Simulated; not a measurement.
# Simulated STM of Au(531)

Aim: Tersoff-Hamann images and vacuum spectra of Au(531).

Main program and level: unnamed code; plane-wave DFT, r2SCAN, built-in PAW, in the first sound run; inputs show where later runs differ.

This is a report of a sequence of runs, with most program output left out.

## (1) Starting point

The cell holds 11 atoms: 11 Au. Its edges and angles: a = 4.997 Å, b = 4.997 Å, c = 23.896 Å, α = 90.0°, β = 90.0°, γ = 99.6°. Vacuum lies along c.

## (2) Relaxing the slab

The structure is relaxed first, because levels and dipoles at a surface follow the positions of the outer atoms.

input.yaml

```yaml
crystal:
  lattice:
    - [4.99695908, 0.0, 0.0]
    - [-0.83282651, 4.92706809, 0.0]
    - [0.0, 0.0, 23.8964587186]
  atoms:
    - { symbol: Au, position: [0.77142857, 0.62857143, 0.3557012401] }
    - { symbol: Au, position: [0.02857143, 0.17142857, 0.3845609921] }
    - { symbol: Au, position: [0.28571429, 0.71428571, 0.4134207441] }
    - { symbol: Au, position: [0.54285714, 0.25714286, 0.442280496] }
    - { symbol: Au, position: [0.8, 0.8, 0.471140248] }
    - { symbol: Au, position: [0.05714286, 0.34285714, 0.5] }
    - { symbol: Au, position: [0.31428571, 0.88571429, 0.528859752] }
    - { symbol: Au, position: [0.57142857, 0.42857143, 0.557719504] }
    - { symbol: Au, position: [0.82857143, 0.97142857, 0.5865792559] }
    - { symbol: Au, position: [0.08571429, 0.51428571, 0.6154390079] }
    - { symbol: Au, position: [0.34285714, 0.05714286, 0.6442987599] }
kpoints:
  mp_grid: { grid: [6, 6, 1] }
hamiltonian:
  xc: r2scan
scf:
  occupations: { method: fermi_dirac, width: 0.1 }
  convergence: { dr2_threshold: 1.0e-08 }
efield:
  axis: 3
  dipole_correction: true
  ramp_position: 0.97
  ramp_width: 0.06
relax:
  f_tol: 0.015
  max_steps: 90
  constraints: [{ sites: [0, 1, 2] }]
output:
  write_potential: true
  write_density: true
  volumetric_format: npy
```

Started as:

```bash
> dft run input.yaml --threads 4 --pin off --max-ram 12288MiB --backend cpu --events-out ev --progress --plain --runs-dir out
```

Wall time 9.5 min (4 threads of Arm Neoverse V1, shared host); peak memory 3.7 GiB.

Step by step:

| step | energy less that of the first step (eV) | largest force component (eV/Å) |
| --- | --- | --- |
| 1 | 0.0000 | 0.7131 |
| 2 | -0.1648 | 0.3547 |
| 3 | -0.1825 | 0.0339 |
| 4 | -0.1842 | 0.0207 |
| 5 | -0.1845 | 0.0099 |

The atoms that moved most (Å):

```
atom      dx      dy      dz  length
 Au9  -0.090   0.042   0.230   0.251
Au11  -0.107   0.052  -0.113   0.164
 Au8   0.032   0.093   0.116   0.152
Au10  -0.010   0.069   0.088   0.112
 Au4  -0.026  -0.009  -0.088   0.092
 Au6  -0.018  -0.008   0.059   0.062
 Au5  -0.010   0.001   0.034   0.035
 Au7   0.011   0.027  -0.013   0.032
```

This step gave:

```
energy at zero smearing        : -144795.1587 eV
work function, upper face      : 4.955 eV
work function, lower face      : 4.915 eV
dipole along the normal        : -0.005494 e·Å
step between the vacuum levels : 0.04038 eV
```

The relaxation took 5 steps and lowered the energy by 0.18 eV; the largest force on the free atoms ends at 0.0099 eV/Å.

The work function of the upper face is 4.96 eV.

## (3) Band densities for the images

This step: plane-wave DFT, r2SCAN, built-in PAW; Tersoff-Hamann images.

In the Tersoff-Hamann model the current follows the density of the states between the Fermi level and the bias, at the tip's place. That density is a faint tail, so the mesh is dense, empty bands are added and converged tightly, and narrow windows give the spectrum.

input.yaml

```yaml
crystal:
  lattice:
    - [4.99695908, 0.0, 0.0]
    - [-0.83282651, 4.92706809, 0.0]
    - [0.0, 0.0, 23.8964587186]
  atoms:
    - { symbol: Au, position: [0.77142857, 0.62857143, 0.3557012401] }
    - { symbol: Au, position: [0.02857143, 0.17142857, 0.3845609921] }
    - { symbol: Au, position: [0.28571429, 0.71428571, 0.4134207441] }
    - { symbol: Au, position: [0.5373545612, 0.2552854578, 0.4385937099] }
    - { symbol: Au, position: [0.7980558375, 0.8002487337, 0.4725442637] }
    - { symbol: Au, position: [0.0533219632, 0.341134963, 0.502477488] }
    - { symbol: Au, position: [0.3173793322, 0.8912367574, 0.5283110069] }
    - { symbol: Au, position: [0.580932349, 0.4473948137, 0.5625752472] }
    - { symbol: Au, position: [0.8119185522, 0.9798634791, 0.5962207863] }
    - { symbol: Au, position: [0.0860176546, 0.5282075193, 0.6191362904] }
    - { symbol: Au, position: [0.3231956001, 0.0677865427, 0.6395769012] }
kpoints:
  mp_grid: { grid: [12, 12, 1] }
hamiltonian:
  xc: r2scan
scf:
  occupations: { method: fermi_dirac, width: 0.05 }
  convergence: { dr2_threshold: 1.0e-09 }
  n_extra_bands: 23
efield:
  axis: 3
  dipole_correction: true
  ramp_position: 0.97
  ramp_width: 0.06
output:
  band_densities:
    - { e_range: [-0.2, 0] }
    - { e_range: [-0.7, 0] }
    - { e_range: [-1.5, 0] }
    - { e_range: [0, 0.2] }
    - { e_range: [0, 0.7] }
    - { e_range: [0, 1.5] }
    - { e_range: [-2.0, -1.8] }
    - { e_range: [-1.8, -1.6] }
    - { e_range: [-1.6, -1.4] }
    - { e_range: [-1.4, -1.2] }
    - { e_range: [-1.2, -1.0] }
    - { e_range: [-1.0, -0.8] }
    - { e_range: [-0.8, -0.6] }
    - { e_range: [-0.6, -0.4] }
    - { e_range: [-0.4, -0.2] }
    - { e_range: [0.2, 0.4] }
    - { e_range: [0.4, 0.6] }
    - { e_range: [0.6, 0.8] }
    - { e_range: [0.8, 1.0] }
    - { e_range: [1.0, 1.2] }
    - { e_range: [1.2, 1.4] }
    - { e_range: [1.4, 1.6] }
    - { e_range: [1.6, 1.8] }
    - { e_range: [1.8, 2.0] }
  band_residual_tolerance: 0.0001
  dos: { projected: true, e_range: [-5, 4] }
  write_potential: true
  write_density: true
  volumetric_format: npy
```

Wall time 11 min (4 threads); peak memory 7.6 GiB; 45 min of CPU time.

This step gave:

* energy at zero smearing: -144795.1313 eV
* work function, upper face: 4.879 eV
* work function, lower face: 4.833 eV
* dipole along the normal: -0.006200 e·Å
* decay constant at -0.2 V: 1.168 Å⁻¹
* decay constant at -0.7 V: 1.237 Å⁻¹
* decay constant at -1.5 V: 1.288 Å⁻¹
* decay constant at +0.2 V: 1.201 Å⁻¹
* decay constant at +0.7 V: 1.135 Å⁻¹
* decay constant at +1.5 V: 1.127 Å⁻¹
* step between the vacuum levels: 0.04557 eV

Tip height over the top atom over a1 and a2. Constant current at the density 7.352e-06 e/Å^3, sample bias +0.2 V.

Values in Å, 12 rows by 16 columns, each cell a mean:
```
3.57 3.63 3.68 3.71 3.72 3.71 3.68 3.63 3.55 3.47 3.40 3.33 3.31 3.34 3.40 3.48
3.54 3.59 3.64 3.66 3.66 3.64 3.61 3.55 3.47 3.39 3.31 3.27 3.26 3.31 3.38 3.45
3.50 3.55 3.58 3.60 3.59 3.56 3.52 3.46 3.37 3.29 3.23 3.19 3.22 3.27 3.35 3.42
3.46 3.50 3.52 3.53 3.51 3.48 3.43 3.36 3.27 3.20 3.15 3.14 3.18 3.25 3.32 3.39
3.44 3.47 3.49 3.50 3.48 3.44 3.39 3.32 3.24 3.18 3.14 3.14 3.18 3.24 3.31 3.38
3.43 3.47 3.48 3.49 3.48 3.44 3.40 3.35 3.27 3.22 3.18 3.17 3.21 3.26 3.32 3.37
3.44 3.48 3.51 3.52 3.52 3.50 3.47 3.43 3.37 3.31 3.27 3.24 3.25 3.28 3.33 3.38
3.47 3.51 3.55 3.58 3.59 3.58 3.56 3.52 3.47 3.41 3.35 3.31 3.29 3.31 3.35 3.40
3.50 3.56 3.61 3.64 3.66 3.66 3.64 3.61 3.55 3.49 3.42 3.36 3.33 3.33 3.37 3.43
3.54 3.61 3.66 3.70 3.72 3.72 3.71 3.67 3.61 3.54 3.47 3.40 3.36 3.36 3.40 3.46
3.57 3.64 3.69 3.73 3.75 3.75 3.73 3.69 3.62 3.55 3.48 3.41 3.36 3.37 3.42 3.48
3.58 3.65 3.70 3.74 3.75 3.75 3.72 3.68 3.61 3.53 3.46 3.39 3.35 3.37 3.42 3.49
```
Columns: a1 from 0 to 0.95; rows upwards: a2 from 0 to 0.95.

Tip height over the top atom over a1 and a2. Constant current at the density 1.072e-04 e/Å^3, sample bias +1.5 V.

Values in Å, 12 rows by 16 columns, each cell a mean:
```
3.55 3.62 3.68 3.71 3.73 3.72 3.69 3.64 3.55 3.47 3.38 3.31 3.28 3.31 3.37 3.46
3.52 3.59 3.64 3.67 3.67 3.66 3.62 3.56 3.47 3.39 3.30 3.24 3.23 3.27 3.35 3.43
3.49 3.55 3.59 3.61 3.61 3.58 3.54 3.47 3.38 3.29 3.21 3.17 3.18 3.24 3.31 3.40
3.45 3.50 3.53 3.55 3.54 3.51 3.46 3.39 3.29 3.20 3.14 3.11 3.14 3.21 3.29 3.37
3.43 3.48 3.51 3.52 3.50 3.47 3.42 3.36 3.26 3.18 3.12 3.10 3.13 3.20 3.28 3.36
3.43 3.47 3.50 3.51 3.51 3.48 3.44 3.38 3.30 3.22 3.16 3.14 3.16 3.21 3.28 3.35
3.44 3.49 3.52 3.55 3.55 3.54 3.51 3.46 3.39 3.32 3.26 3.21 3.20 3.24 3.30 3.36
3.46 3.52 3.57 3.60 3.61 3.61 3.59 3.55 3.48 3.41 3.34 3.28 3.25 3.27 3.32 3.38
3.50 3.56 3.62 3.66 3.68 3.68 3.66 3.63 3.56 3.49 3.41 3.35 3.30 3.31 3.35 3.41
3.53 3.61 3.67 3.71 3.74 3.74 3.72 3.68 3.62 3.54 3.46 3.39 3.33 3.33 3.38 3.44
3.56 3.63 3.69 3.74 3.76 3.76 3.74 3.70 3.63 3.55 3.47 3.39 3.34 3.34 3.39 3.46
3.57 3.64 3.70 3.74 3.76 3.76 3.73 3.69 3.61 3.53 3.45 3.37 3.32 3.34 3.39 3.47
```
Columns: a1 from 0 to 0.95; rows upwards: a2 from 0 to 0.95.

Tip height over the top atom over a1 and a2. Constant current at the density 1.229e-05 e/Å^3, sample bias -0.7 V.

Values in Å, 12 rows by 16 columns, each cell a mean:
```
3.54 3.60 3.64 3.66 3.67 3.66 3.63 3.59 3.52 3.46 3.40 3.36 3.34 3.36 3.41 3.47
3.52 3.57 3.60 3.62 3.62 3.60 3.57 3.52 3.45 3.39 3.33 3.30 3.30 3.33 3.39 3.45
3.50 3.54 3.57 3.58 3.57 3.54 3.50 3.45 3.38 3.31 3.27 3.25 3.27 3.31 3.37 3.43
3.48 3.51 3.53 3.54 3.52 3.49 3.44 3.38 3.31 3.25 3.22 3.22 3.25 3.31 3.37 3.42
3.48 3.50 3.52 3.52 3.50 3.46 3.41 3.36 3.29 3.25 3.22 3.23 3.27 3.32 3.37 3.43
3.48 3.50 3.52 3.52 3.50 3.47 3.43 3.38 3.33 3.29 3.27 3.27 3.30 3.34 3.39 3.44
3.49 3.52 3.54 3.54 3.54 3.52 3.49 3.45 3.41 3.37 3.34 3.33 3.34 3.37 3.41 3.45
3.51 3.54 3.56 3.58 3.59 3.58 3.56 3.53 3.48 3.44 3.40 3.38 3.37 3.39 3.42 3.46
3.52 3.56 3.60 3.62 3.64 3.63 3.62 3.59 3.54 3.50 3.45 3.42 3.40 3.41 3.43 3.47
3.54 3.59 3.63 3.66 3.68 3.68 3.66 3.64 3.59 3.53 3.48 3.44 3.41 3.41 3.44 3.48
3.56 3.61 3.65 3.68 3.70 3.70 3.68 3.65 3.59 3.54 3.48 3.43 3.40 3.41 3.44 3.49
3.56 3.61 3.66 3.69 3.70 3.69 3.67 3.63 3.57 3.52 3.46 3.41 3.38 3.39 3.43 3.49
```
Columns: a1 from 0 to 0.95; rows upwards: a2 from 0 to 0.95.

Tip height over the top atom over a1 and a2. Constant current at the density 2.252e-05 e/Å^3, sample bias -1.5 V.

Values in Å, 12 rows by 16 columns, each cell a mean:
```
3.54 3.59 3.64 3.67 3.68 3.67 3.65 3.61 3.54 3.47 3.41 3.35 3.33 3.35 3.39 3.46
3.51 3.57 3.61 3.63 3.63 3.62 3.59 3.54 3.47 3.40 3.34 3.30 3.29 3.32 3.37 3.44
3.49 3.54 3.57 3.58 3.58 3.56 3.52 3.46 3.39 3.33 3.27 3.24 3.25 3.30 3.36 3.42
3.47 3.51 3.53 3.53 3.52 3.49 3.45 3.39 3.32 3.26 3.22 3.21 3.24 3.29 3.35 3.41
3.46 3.49 3.51 3.51 3.49 3.46 3.42 3.37 3.30 3.25 3.22 3.22 3.25 3.30 3.35 3.41
3.46 3.49 3.51 3.51 3.49 3.47 3.43 3.39 3.33 3.29 3.26 3.25 3.28 3.32 3.37 3.41
3.47 3.50 3.52 3.53 3.53 3.52 3.49 3.46 3.41 3.37 3.33 3.31 3.32 3.34 3.38 3.42
3.48 3.52 3.55 3.57 3.58 3.58 3.56 3.53 3.49 3.44 3.40 3.37 3.35 3.37 3.39 3.43
3.50 3.55 3.59 3.62 3.64 3.64 3.63 3.60 3.55 3.51 3.45 3.41 3.38 3.38 3.41 3.45
3.53 3.58 3.63 3.67 3.69 3.69 3.68 3.65 3.60 3.55 3.49 3.43 3.39 3.39 3.41 3.46
3.54 3.60 3.65 3.69 3.71 3.71 3.70 3.67 3.61 3.55 3.49 3.43 3.39 3.39 3.42 3.47
3.55 3.61 3.66 3.69 3.71 3.71 3.69 3.65 3.59 3.53 3.46 3.41 3.37 3.37 3.41 3.47
```
Columns: a1 from 0 to 0.95; rows upwards: a2 from 0 to 0.95.

Density over a1 and a2. Constant height 3.5 Å over the top atom, sample bias -0.7 V.

Values in units of 1e-5 e/Å³, 12 rows by 16 columns, each cell a mean:
```
1.4 1.6 1.7 1.9 1.9 1.9 1.7 1.5 1.3 1.1 1.0 0.9 0.9 0.9 1.0 1.1
1.3 1.5 1.6 1.7 1.7 1.6 1.5 1.3 1.1 0.9 0.8 0.8 0.8 0.8 0.9 1.1
1.2 1.4 1.5 1.5 1.5 1.4 1.2 1.1 0.9 0.8 0.7 0.7 0.7 0.8 0.9 1.0
1.2 1.3 1.3 1.3 1.3 1.2 1.1 0.9 0.8 0.7 0.7 0.7 0.7 0.8 0.9 1.0
1.2 1.2 1.3 1.3 1.2 1.1 1.0 0.9 0.8 0.7 0.7 0.7 0.7 0.8 0.9 1.0
1.2 1.2 1.3 1.3 1.2 1.1 1.0 0.9 0.8 0.8 0.7 0.7 0.8 0.8 0.9 1.1
1.2 1.3 1.3 1.4 1.3 1.3 1.2 1.1 1.0 0.9 0.8 0.8 0.8 0.9 1.0 1.1
1.2 1.4 1.4 1.5 1.5 1.5 1.4 1.3 1.2 1.1 1.0 0.9 0.9 1.0 1.0 1.1
1.3 1.4 1.6 1.7 1.8 1.7 1.7 1.5 1.4 1.2 1.1 1.0 1.0 1.0 1.0 1.1
1.4 1.6 1.7 1.9 2.0 2.0 1.9 1.8 1.5 1.3 1.2 1.1 1.0 1.0 1.1 1.2
1.4 1.6 1.8 2.0 2.1 2.1 2.0 1.8 1.6 1.4 1.2 1.1 1.0 1.0 1.1 1.2
1.4 1.6 1.8 2.0 2.1 2.1 1.9 1.7 1.5 1.3 1.1 1.0 0.9 1.0 1.0 1.2
```
Columns: a1 from 0 to 0.95; rows upwards: a2 from 0 to 0.95.

The local density of states 4 A over the top atom by energy, zero at the Fermi level; values in e/(Å³ eV):

```
energy (eV)  mean over the cell  over Au (atom 11)
      -1.90              2.5e-6             5.4e-6
      -1.70              7.0e-6             1.2e-5
      -1.50              4.3e-6             7.9e-6
      -1.30              3.9e-6             8.0e-6
      -1.10              2.8e-6             5.1e-6
      -0.90              2.6e-6             4.0e-6
      -0.70              2.3e-6             2.8e-6
      -0.50              3.8e-6             5.0e-6
      -0.30              3.6e-6             6.3e-6
      -0.10              1.0e-5             1.6e-5
       0.10              1.1e-5             1.9e-5
       0.30              2.5e-5             3.9e-5
       0.50              2.3e-5             3.9e-5
       0.70              3.2e-5             6.2e-5
       0.90              2.2e-5             4.4e-5
       1.10              2.1e-5             3.1e-5
       1.30              2.9e-5             4.5e-5
       1.50              1.9e-5             3.0e-5
       1.70              2.8e-5             4.1e-5
       1.90              3.2e-5             4.9e-5
```

States from 0 to 0.7 eV. The planar mean of the window's density by height over the top atom:

| height over the top atom (Å) | planar mean of the window's density (e/Å³) |
| --- | --- |
| 1.50 | 0.00354 |
| 1.75 | 0.00222 |
| 2.00 | 0.00135 |
| 2.25 | 8.0e-4 |
| 2.50 | 4.7e-4 |
| 2.75 | 2.7e-4 |
| 3.00 | 1.6e-4 |
| 3.25 | 8.9e-5 |
| 3.50 | 5.1e-5 |
| 3.75 | 2.9e-5 |
| 4.00 | 1.6e-5 |
| 4.25 | 9.2e-6 |
| 4.50 | 5.2e-6 |
| 4.75 | 3.0e-6 |
| 5.00 | 1.7e-6 |
| 5.25 | 9.5e-7 |
| 5.50 | 5.4e-7 |
| 5.75 | 3.0e-7 |
| 6.00 | 1.7e-7 |
| 6.25 | 9.7e-8 |
| 6.50 | 5.5e-8 |
| 6.75 | 3.1e-8 |
| 7.00 | 1.7e-8 |

Projected DOS per atom over height of the atomic layer and energy from the Fermi level. Layers: Au Au Au Au Au Au Au Au Au Au Au from below.

Ten even steps from '_' (0.07 states/eV) to '@' (3.98 states/eV), each cell a mean:
```
______________________
______________________
______________________
______________________
______________________
______________________
______________________
______________________
______________________
______________________
______________________
______________________
______________________
....____________......
======----------====++
@@%%++******++++++####
%%**==++----==++++**##
##**++==========****++
**++==--====----++**++
%%++++++========++++**
++****++++**++++++++**
==++++**++++++++++==**
```
Columns: height of the atomic layer (Å) from 8.5 to 15.3 (not evenly spaced); rows upwards: energy from the Fermi level (eV) from -4.97 to 3.92.

Band density in the cb plane at fractional x = 0.053, with atoms of Au within 0.2 Å of it.

Ten steps, logarithmic in the rise over the least value, from '0' (0.00 × 1e-2 Å⁻³) to '9' (1.66 × 1e-2 Å⁻³), each cell a mean:
```
00000011234556655555555444555556654321000000
00000012344555555555555555555555544211000000
00000012345555555555555555555655543210000000
00000012455655556554555555556765543210000000
00000012455655566544455554457876543210000000
00000012345555555544566554358987653210000000
00000012345555554445678654458987654210000000
00000012345555654446799754458986654210000000
00000012345667875446899764456766543211000000
00000012345678975445798654445555544211000000
00000011345679974445677554455556554321000000
00000011245668874445555544555566654321000000
00000011234567765555554444566566654321000000
```
Columns run along c (16.0 Å, from fractional 0.18 to 0.85 of the cell), rows up along b (5.0 Å). Atoms in or near the plane, at fractional coordinates: Au at (0.38, 0.17), Au at (0.50, 0.34), Au at (0.62, 0.53).

Band density in the cb plane at fractional x = 0.053, with atoms of Au within 0.2 Å of it.

Ten steps, logarithmic in the rise over the least value, from '0' (0.000 Å⁻³) to '9' (0.057 Å⁻³), each cell a mean:
```
00000011234556655444555544555555543210000000
00000012334555554445555544455555543210000000
00000012345554555545555444455555543210000000
00000012345555555544554444456766543210000000
00000012345555555444455443467876653210000000
00000012344555554444566543468987754210000000
00000011234455544445687654468987754210000000
00000001234556654456799764457887653210000000
00000001235677765457899764456666543210000000
00000001245678975346788654445555543210000000
00000001345779975345677544444555543210000000
00000001245678975444555444455555543210000000
00000001245667775444444444555555543210000000
```
Columns run along c (16.0 Å, from fractional 0.18 to 0.85 of the cell), rows up along b (5.0 Å). Atoms in or near the plane, at fractional coordinates: Au at (0.38, 0.17), Au at (0.50, 0.34), Au at (0.62, 0.53).

Band density in the cb plane at fractional x = 0.053, with atoms of Au within 0.2 Å of it.

Values in units of 1e-2 Å⁻³, 7 rows by 16 columns, each cell a mean:
```
0.0 0.0 0.1 0.7 1.4 1.4 0.9 1.3 1.2 1.0 1.2 1.3 0.6 0.1 0.0 0.0
0.0 0.0 0.2 0.9 1.2 1.2 1.1 1.3 1.1 0.8 1.9 1.5 0.5 0.1 0.0 0.0
0.0 0.0 0.2 0.9 1.3 1.3 0.9 1.1 1.0 0.8 7.3 3.4 0.8 0.1 0.0 0.0
0.0 0.0 0.1 0.6 1.2 1.1 0.8 4.1 3.3 1.0 9.4 4.5 0.9 0.1 0.0 0.0
0.0 0.0 0.1 0.8 2.9 3.9 1.2 8.6 7.5 1.0 3.5 2.1 0.6 0.1 0.0 0.0
0.0 0.0 0.1 1.1 5.5 8.9 0.8 3.4 3.3 0.7 1.1 1.3 0.5 0.1 0.0 0.0
0.0 0.0 0.1 0.9 3.7 5.5 0.7 1.0 1.0 1.0 1.3 1.6 0.7 0.1 0.0 0.0
```
Columns run along c (16.0 Å, from fractional 0.18 to 0.85 of the cell), rows up along b (5.0 Å). Atoms in or near the plane, at fractional coordinates: Au at (0.38, 0.17), Au at (0.50, 0.34), Au at (0.62, 0.53).

By hand: a state at energy E under a flat barrier decays with κ = 0.512 √(barrier in eV) Å⁻¹. For the window at +0.2 V the mean barrier is 4.88 − (+0.10) = 4.78 eV, so κ = 1.12 Å⁻¹ for states at the zone centre; the fit gives 1.20 Å⁻¹. It is larger, as for states with momentum along the surface, which decay faster.

Over the biases and setpoints the corrugation runs from 0.50 to 0.68 Å.

(Continued in part 2 of 2.)

[Logs are printed without paths, hosts, clocks, repeated set-up lines and the standing remarks that a program may print on its own settings, such as how far it seeks lower states.]

[Hosts, paths, dates, database ids (printed as entryN), source tags and the programs' standing remarks are cut or masked in the printed files.]
